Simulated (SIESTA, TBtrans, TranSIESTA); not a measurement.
# Transport through 2 layers of Al in Cu(111), on the host's in-plane sites (partly relaxed at zero bias, lead layers held), part 2 of 4

Aim: how much does the transmission of 2 layers of Al in Cu(111), on the host's in-plane sites (partly relaxed at zero bias, lead layers held) hang on the level of theory, and what does each level cost? The current runs along the third cell vector; the first and last atoms are layers of the leads.

SIESTA 5.4.2, TranSIESTA 5.4.2 and TBtrans 5.4.2; PBE, numerical atomic orbitals (DZP), PseudoDojo norm-conserving files converted to PSML; periodic bulk run (the session's first sound run).

So far. Step 2 (Relaxing the channel): One of the self-consistent cycles on the way hit its cap; the geometry one move past that of the least force is carried on. Step 3 (One principal layer of the lead): SIESTA lists orbital radii in bohr. The longest on the lead's atoms, 6.29 bohr, is 3.33 Å, so two such orbitals overlap up to 6.66 Å; the nearest atoms of layers two apart are 8.54 Å apart. The projectors of the pseudopotentials let the Hamiltonian reach a little farther than the overlap.

In doubt: a PseudoDojo file used here is known to give poor structures and forces, which bears on pressures, cells, forces and phonons.

## 4. The junction at zero bias

This step: PBE, numerical atomic orbitals (DZP), PseudoDojo norm-conserving files converted to PSML; open system by non-equilibrium Green functions (TranSIESTA 5.4.2).

System of this step: 2 layers of Al in Cu(111), on the host's in-plane sites as built, then partly relaxed. The cell holds 15 atoms: 13 Cu and 2 Al. Its edges and angles: a = 2.574 Å, b = 2.574 Å, c = 33.067 Å, α = 90.0°, β = 90.0°, γ = 60.0°. Regions: left electrode layer, 3 atoms (3 Cu); scattering region, 9 atoms (7 Cu and 2 Al); right electrode layer, 3 atoms (3 Cu). The structure's axis is c.

The scattering region is made self-consistent with the leads attached; the density comes from a contour in the complex plane, and the charge is free to flow in or out.

Contents of DEV.fdf:

```
SystemLabel DEV
NumberOfAtoms 15
NumberOfSpecies 2
%block ChemicalSpeciesLabel
  1 29 Cu
  2 13 Al
%endblock ChemicalSpeciesLabel
LatticeConstant 1.0 Ang
%block LatticeVectors
  2.573869 0.000000 0.000000
  1.286934 2.229036 0.000000
  0.000000 0.000000 33.066811
%endblock LatticeVectors
AtomicCoordinatesFormat Ang
%block AtomicCoordinatesAndAtomicSpecies
  0.000000 0.000000 1.050777 1
  1.286934 0.743012 3.152332 1
  2.573869 1.486024 5.253887 1
  -0.000000 -0.000001 7.355455 1
  1.286934 0.743012 9.467692 1
  2.573865 1.486021 11.591233 1
  -0.000001 -0.000001 14.031744 2
  1.286935 0.743013 16.933698 2
  2.573875 1.486028 19.374177 1
  -0.000003 -0.000002 21.497388 1
  1.286935 0.743012 23.609649 1
  2.573873 1.486025 25.711077 1
  0.000000 0.000000 27.812924 1
  1.286934 0.743012 29.914479 1
  2.573869 1.486024 32.016034 1
%endblock AtomicCoordinatesAndAtomicSpecies
XC.Functional GGA
XC.Authors PBE
PAO.BasisSize DZP
PAO.EnergyShift 0.01 Ry
PAO.SplitNorm 0.15
Mesh.Cutoff 300 Ry
ElectronicTemperature 300 K
Spin non-polarized
MaxSCFIterations 200
SCF.MustConverge true
SCF.DM.Tolerance 0.002
SCF.H.Tolerance 0.03 eV
TS.SCF.DM.Tolerance 0.0001
TS.SCF.H.Tolerance 2.205e-04 Ry
SCF.Mixer.Method Pulay
SCF.Mixer.Weight 0.05
SCF.Mixer.History 10
WriteMullikenPop 1
%block kgrid.MonkhorstPack
  10 0 0 0.0
  0 10 0 0.0
  0 0 2 0.0
%endblock kgrid.MonkhorstPack
%block TS.Elecs
  Left
  Right
%endblock TS.Elecs
%block TS.Elec.Left
  HS ELEC.TSHS
  DM-init bulk
  chemical-potential Left
  semi-inf-direction -A3
  electrode-position 1
  bulk true
  Eta 0.0001 eV
  Out-of-core true
  tbt.Out-of-core false
%endblock TS.Elec.Left
%block TS.Elec.Right
  HS ELEC.TSHS
  DM-init bulk
  chemical-potential Right
  semi-inf-direction +A3
  electrode-position end -1
  bulk true
  Eta 0.0001 eV
  Out-of-core true
  tbt.Out-of-core false
%endblock TS.Elec.Right
%block TS.ChemPots
  Left
  Right
%endblock TS.ChemPots
%block TS.ChemPot.Left
  mu V/2
  contour.eq
    begin
      C-Left
      T-Left
    end
%endblock TS.ChemPot.Left
%block TS.Contour.C-Left
  part circle
  from -130.0 eV + V/2 to -10 kT + V/2
  points 40
  method g-legendre
%endblock TS.Contour.C-Left
%block TS.Contour.T-Left
  part tail
  from prev to inf
  points 10
  method g-fermi
%endblock TS.Contour.T-Left
%block TS.ChemPot.Right
  mu -V/2
  contour.eq
    begin
      C-Right
      T-Right
    end
%endblock TS.ChemPot.Right
%block TS.Contour.C-Right
  part circle
  from -130.0 eV - V/2 to -10 kT - V/2
  points 40
  method g-legendre
%endblock TS.Contour.C-Right
%block TS.Contour.T-Right
  part tail
  from prev to inf
  points 10
  method g-fermi
%endblock TS.Contour.T-Right
TS.Elecs.Neglect.Principal true
TS.Contours.Eq.Pole 2.5 eV
%block TS.Contours.nEq
  neq
%endblock TS.Contours.nEq
%block TS.Contour.nEq.neq
  part line
  from -|V|/2 - 5 kT to |V|/2 + 5 kT
  delta 0.02 eV
  method mid-rule
%endblock TS.Contour.nEq.neq
Diag.ParallelOverK true
SaveElectrostaticPotential true
DM.UseSaveDM true
SolutionMethod transiesta
TS.Voltage 0 eV
TS.SCF.dQ.Converge false
TS.Contours.nEq.Eta 0.005 eV
```

On the command line:

```bash
$ OMP_NUM_THREADS=1 mpirun -n 4 siesta DEV.fdf > dzp.scf0.out
```

The log of the run:

```text
[set-up: chosen lines alone; mixer, timer, moment and ruler lines and repeats of a warning are left out throughout]
                           *  WELCOME TO SIESTA  *
reinit: Reading from file DEV.fdf
reinit: System Label: DEV
Semicore shell(s) with  8 electrons included in the valence for Cu
# WARNING: This information might be incomplete!
siesta: System type = bulk
initatomlists: Number of atoms, orbitals, and projectors:     15   273   270
redata: Spin configuration                          = none
redata: Mesh Cutoff                                 =   300.0000 Ry
redata: Max. number of SCF Iter                     =      200
Total number of electrons:   253.000000
siesta: k-grid: Number of k-points = 116
Electrode: Left has very few k-points in the semi-infinite direction, at least 20 is recommended.
ts: Voltage                                         =    0.0000 Volts
ts: Electronic temperature                          =  300.000000 K
ts: Solution method                                 =    BTD
ts:           >> Electrodes <<
ts: >> Left
ts:   Semi-infinite direction for electrode         = negative wrt. E3
ts:   Chemical shift                                =    0.000000 eV
ts:   Electronic temperature                        =  300.000000 K
ts:   Bulk H, S in electrode region                 =    T
ts: >> Right
ts:   Semi-infinite direction for electrode         = positive wrt. E3
ts:   Chemical shift                                =    0.000000 eV
ts:   Electronic temperature                        =  300.000000 K
ts:   Bulk H, S in electrode region                 =    T
ts:            >> Residual contour <<
ts:    Number of poles                              =   16
ts:          >> Equilibrium contour <<
 Left principal cell is perfect!
 Right principal cell is perfect!
Attempting to read DM, EDM from TSDE file... Failed...
Attempting to read DM from file... Failed...
transiesta: Initialization run using siesta
InitMesh: MESH = 24 x 24 x 360 = 207360
InitMesh: Mesh cutoff (required, used) =   300.000   320.398 Ry
[...]
iscf     Eharris(eV)        E_KS(eV)     FreeEng(eV)     dDmax    Ef(eV) dHmax(eV)
   scf:    1   -59045.626186   -64492.303080   -64492.384685  3.639376  3.274306903.461866
   scf:    2   174084.728607     6384.132322     6384.110950 21.441150 23.296609**********
   scf:    3   -85692.983084   -64082.488557   -64082.521145 21.824473  3.453234986.129678
   scf:    4   -66039.322817   -66999.644054   -66999.664389  0.646384  1.930117144.656463
   scf:    5   -66820.940274   -67044.219846   -67044.240120  0.246132  1.807588173.094560
   scf:    6   -67056.162068   -67061.867581   -67061.888417  0.043434  1.693603146.152007
   scf:    7   -66687.606580   -67024.163467   -67024.181262  0.225591  0.292558191.713208
   scf:    8   -67158.332399   -67152.857451   -67152.879676  0.220380  0.179876 39.379589
   scf:    9   -66970.618300   -67108.971921   -67108.978770  0.456337 -2.337193173.708580
   scf:   10   -67145.336567   -67128.060959   -67128.068855  0.036516 -2.423456149.899887
   scf:   11   -67191.674283   -67164.755444   -67164.769149  0.029154 -2.354521 87.467626
   scf:   12   -67182.710032   -67174.645305   -67174.657876  0.021495 -2.358341 60.840655
   scf:   13   -67184.255018   -67183.822748   -67183.833637  0.033131 -2.330778  3.512944
   scf:   14   -67183.938654   -67183.888791   -67183.899607  0.003089 -2.352738  2.236434
   scf:   15   -67183.760430   -67183.897432   -67183.908672  0.016556 -2.413579  3.251143
   scf:   16   -67183.949064   -67183.934487   -67183.945751  0.005414 -2.438593  1.310863
   scf:   17   -67183.936782   -67183.936640   -67183.948092  0.010373 -2.492476  0.902758
   scf:   18   -67183.942131   -67183.939919   -67183.951383  0.003514 -2.512430  0.464563
   scf:   19   -67183.941434   -67183.941998   -67183.953449  0.006975 -2.541894  0.155417
   scf:   20   -67183.943102   -67183.942657   -67183.954160  0.003958 -2.553841  0.120662
   scf:   21   -67183.941923   -67183.942678   -67183.954224  0.005083 -2.575747  0.199796
   scf:   22   -67183.943126   -67183.943031   -67183.954547  0.002057 -2.587028  0.025080
   scf:   23   -67183.943055   -67183.943044   -67183.954557  0.001091 -2.593242  0.013267
SCF Convergence by DM+H criterion
max |DM_out - DM_in|         :     0.0010912337
max |H_out - H_in|      (eV) :     0.0132665406
SCF cycle converged after 23 iterations
[...]
*  WELCOME TO TRANSIESTA  *
[...]
transiesta: Initializing bulk DM in electrodes.
[...]
transiesta: Charge distribution, target =    253.00000
Total charge                  [Q]  :    253.00164
Device                        [D]  :    138.76077
Left                          [E1] :    56.76342
Left                 / device [C1] :     0.23909
Right                         [E2] :    56.76342
Right                / device [C2] :     0.23837
Other                         [O]  :      0.23658
Excess charge                [dQ]  :  1.64475E-03
ts-q:         D        E1        C1        E2        C2         dQ
[... further lines left out ...]
ts-q:   138.763    56.763     0.240    56.763     0.237  0.322E-02
ts-scf:   10   -75923.502191   -75923.518667   -75923.518667  0.000351 -2.593242  0.126279
ts-q:   138.759    56.763     0.223    56.763     0.236 -0.179E-01
ts-scf:   11   -75922.882024   -75923.216210   -75923.216210  0.008453 -2.593242  1.166097
ts-q:   138.756    56.763     0.215    56.763     0.234 -0.312E-01
ts-scf:   12   -75922.898683   -75923.063905   -75923.063905  0.005379 -2.593242  1.753702
ts-q:   138.762    56.763     0.236    56.763     0.239  0.861E-03
ts-scf:   13   -75923.915316   -75923.486138   -75923.486138  0.010684 -2.593242  0.304972
ts-q:   138.762    56.763     0.237    56.763     0.238  0.724E-03
ts-scf:   14   -75923.471343   -75923.478856   -75923.478856  0.000399 -2.593242  0.197982
ts-q:   138.762    56.763     0.239    56.763     0.236  0.428E-03
ts-scf:   15   -75923.442925   -75923.461228   -75923.461228  0.000770 -2.593242  0.021527
ts-q:   138.762    56.763     0.238    56.763     0.236  0.394E-04
ts-scf:   16   -75923.420933   -75923.441258   -75923.441258  0.000256 -2.593242  0.003395
ts-q:   138.762    56.763     0.238    56.763     0.236  0.738E-04
ts-scf:   17   -75923.438785   -75923.440006   -75923.440006  0.000055 -2.593242  0.011878
ts-q:   138.762    56.763     0.238    56.763     0.236  0.216E-04
ts-scf:   18   -75923.438866   -75923.439460   -75923.439460  0.000067 -2.593242  0.006158
ts-q:   138.762    56.763     0.238    56.763     0.236  0.662E-04
ts-scf:   19   -75923.443817   -75923.441619   -75923.441619  0.000088 -2.593242  0.005508
ts-q:   138.762    56.763     0.238    56.763     0.236  0.967E-04
ts-scf:   20   -75923.446102   -75923.443847   -75923.443847  0.000105 -2.593242  0.003320
ts-q:   138.762    56.763     0.238    56.763     0.236  0.554E-04
ts-scf:   21   -75923.445501   -75923.444692   -75923.444692  0.000044 -2.593242  0.000947
SCF Convergence by DM+H criterion
max |DM_out - DM_in|         :     0.0000443984
max |H_out - H_in|      (eV) :     0.0009468425
     Q(TS) - Q(dev)          :     0.0000553711
SCF cycle converged after 21 iterations
[...]
siesta: E_KS(eV) =           -67183.9080
[...]
Max    0.514741    constrained
[...]
Max    0.514741    constrained
[...]
transiesta: Charge distribution, target =    253.00000
Total charge                  [Q]  :    253.00006
Device                        [D]  :    138.76239
Left                          [E1] :    56.76342
Left                 / device [C1] :     0.23817
Right                         [E2] :    56.76342
Right                / device [C2] :     0.23608
Other                         [O]  :      0.23658
Excess charge                [dQ]  :  5.53711E-05
[...]
siesta: Final energy (eV):
siesta:  Band Struct. =   -9508.820906
siesta:       Kinetic =   30792.427154
siesta:       Hartree =   82954.875576
siesta:         Edftu =       0.000000
siesta:       Eso     =       0.000000
siesta:    Ext. field =       0.000000
siesta:         Exch. =   -7880.652788
siesta:         Corr. =    -423.776682
siesta:     Bulk bias =       0.000000
siesta:   Exch.-corr. =   -8304.429470
siesta:  Ion-electron = -197625.752991
siesta:       Ion-ion =   24998.971762
siesta:       Ekinion =       0.000000
siesta: D3 dispersion =       0.000000
siesta:         Total =  -67183.907969
ts:         E-dN  =       0.000000
ts:     Band Stru =   -5134.195189
ts:       Kinetic =   16604.887339
ts:      Ion-elec = -192177.749899
ts:         Total =  -75923.444692
siesta:         Fermi =      -2.593242
siesta: Atomic forces (eV/Ang):
siesta:      1    0.000000   -0.000000   -0.003151
siesta:      2   -0.000003   -0.000001   -0.006991
siesta:      3   -0.000026   -0.000004    0.227784
siesta:      4   -0.000006   -0.000014    0.040571
siesta:      5    0.000007    0.000004    0.027613
siesta:      6   -0.000045   -0.000026    0.511356
siesta:      7   -0.000009   -0.000006   -0.432953
siesta:      8    0.000007    0.000004    0.432978
siesta:      9    0.000043    0.000026   -0.514741
siesta:     10   -0.000009   -0.000005   -0.015314
siesta:     11    0.000007    0.000004   -0.033093
siesta:     12    0.000044    0.000011   -0.062877
siesta:     13   -0.000017    0.000005   -0.158299
siesta:     14   -0.000000   -0.000000   -0.000138
siesta:     15   -0.000000   -0.000000    0.003283
siesta: ----------------------------------------
siesta:    Tot   -0.000008   -0.000003    0.016029
[...]
WARNING: BASIS_ENTHALPY and BASIS_HARRIS_ENTHALPY files are deprecated. They will be removed in future releases.
[...]
Mulliken Atomic Populations:
Atom #   charge [q] valence [e]  Species
     1     0.000000   19.000000  Cu
     2     0.000117   18.999883  Cu
     3    -0.000911   19.000911  Cu
     4     0.000456   18.999544  Cu
     5    -0.050321   19.050321  Cu
     6     0.197008   18.802992  Cu
     7    -0.146375    3.146375  Al
     8    -0.146409    3.146409  Al
     9     0.197116   18.802884  Cu
    10    -0.050462   19.050462  Cu
    11     0.000366   18.999634  Cu
    12    -0.000891   19.000891  Cu
    13     0.000189   18.999811  Cu
    14     0.000063   18.999937  Cu
    15     0.000000   19.000000  Cu
--------------------
 Total    -0.000055
[...]
Job completed
Job completed
```

Wall time 3 min (4 MPI ranks of Arm Neoverse V1, shared host); peak memory 0.91 GiB.

Numbers from this step:

```
orbitals                         : 273
excess charge of the open region : 5.54e-5 e
```

The open region is not held to a fixed charge; it ends 5.5e-5 electron over neutrality, which is small. The largest force on an atom between the electrode layers and over 3 Å from them is 0.51 eV/Å.

[end of part 2 of 4]

[Logs are printed without paths, hosts, clocks, repeated set-up lines and the standing remarks that a program may print on its own settings, such as how far it seeks lower states.]

[Hosts, paths, dates, database ids (printed as entryN), source tags and the programs' standing remarks are cut or masked in the printed files.]

[The hand estimate by Mott's formula is printed only where it lies within 25 % of the full integral.]
